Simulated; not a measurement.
Records of electronic-structure calculations.

### The 1T-HfSSe bilayer (AA) between two gates

The cell holds 6 atoms: 2 Se, 2 Hf and 2 S. Cell: a = 3.668 Å, b = 3.668 Å, c = 48.800 Å, α = 90.0°, β = 90.0°, γ = 120.0°. Regions: layer 1: 1T-HfSSe, 3 atoms (1 Se, 1 Hf and 1 S); layer 2: 1T-HfSSe, 3 atoms (1 Se, 1 Hf and 1 S). Vacuum lies along c.

- method: plane-wave DFT, PBE-D3(BJ), built-in PAW (and 1 further level or step)
- program: unnamed code
- settings of one run: cutoff 420 eV, 24×24×1 k-mesh, Fermi-Dirac occupations, smearing width 0.02585 eV, 2 layers, stack 1T-HfSSe bilayer (AA), gates two, opposite, displacement field 0, PAW set soft 2, distance from the layer to a gate 5 Å
- cost: 9 runs, 27 min in all on 4 threads of Arm Neoverse V1, shared host (the runs of this entry)
- notes: The program’s warnings: xc potential rough in thin density. Spin-orbit coupling is left out, which matters for the bands of elements this heavy.
- gap with uncharged gates: 0.642 eV
- electrostatic distance between the gates: 9.04 Å
- geometric distance between the gates: 19.0 Å
- gap at 3.62 V/nm: 0.395 eV

The gap goes from 0.64 to 0.39 eV at 3.6 V/nm. The layers screen the field: the voltage is that of a vacuum gap 10.0 Å narrower than the real distance.

[Hosts, paths, dates, database ids (printed as entryN), source tags and the programs' standing remarks are cut or masked in the printed files.]

[Maps of the electrostatic potential energy from the program leave out the sawtooth potential of an applied field or a dipole correction, so their vacuum need not be flat; planar profiles and work functions include it.]
